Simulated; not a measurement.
Records of electronic-structure calculations.

## Σ3 (111)[11-2] symmetric tilt boundary in Li (132 atoms): support functions against a reference

The cell holds 132 atoms: 132 Li. Cell: a = 8.598 Å, b = 14.892 Å, c = 24.518 Å, α = 90.0°, β = 90.0°, γ = 90.0°. It derives from Li (bcc). bcc Li (a = 3.51 A); two grains mirrored in (111), tilt axis [11-2]; 1 x 3 boundary periods, 4 lattice periods a grain, two boundaries a cell, upper grain shifted by [0.795, 0.163] of the boundary cell and opened by 0.1 A, one atom of each pair nearer than 2.28 A removed; not relaxed, displaced by a Gaussian of 0.02 A. Regions: lower grain, 72 atoms (72 Li); upper grain, 60 atoms (60 Li). The structure's axis is c.

| Property | Result |
| --- | --- |
| method | Kohn-Sham DFT, PBE, PAW (set soft_2), plane waves (and 4 further levels or steps) |
| program | unnamed code |
| settings of one run | cutoff 420 eV, 2×1×1 k-mesh, Fermi-Dirac occupations, smearing width 0.1 eV, threads 8, repeats 1×1×1 |
| cost | 12 runs, 20 min in all on 8 threads of Arm Neoverse V2, shared host (the runs of this entry) |
| notes | 54 levels are partly filled, by over 2 % (on the run’s k-points), as in a metal. The host structure and its lattice constant were typed by rule, without a check against the phase diagram. |
| free energy per atom | -204.6338 eV/atom |
| density | 0.4846 g/cm³ |
| pressure | -1.1 GPa |
| r.m.s. force component | 0.08353 eV/Å |
| wall time of the 12 DFT runs | 20 min |

Against plane waves at 750 eV, the forces differ by 1.8 meV/Å (2.2 %) with support functions medium, and by 0.084 meV/Å in the closest run (support functions medium, spacing 0.206 Å (grid laid 0.204 Å)). At 132 atoms the fastest of the runs at a preset level, support functions medium, takes 1.2 times the time of plane waves, in 12 SCF cycles against 8.

[Hosts, paths, dates, database ids (printed as entryN), source tags and the programs' standing remarks are cut or masked in the printed files.]
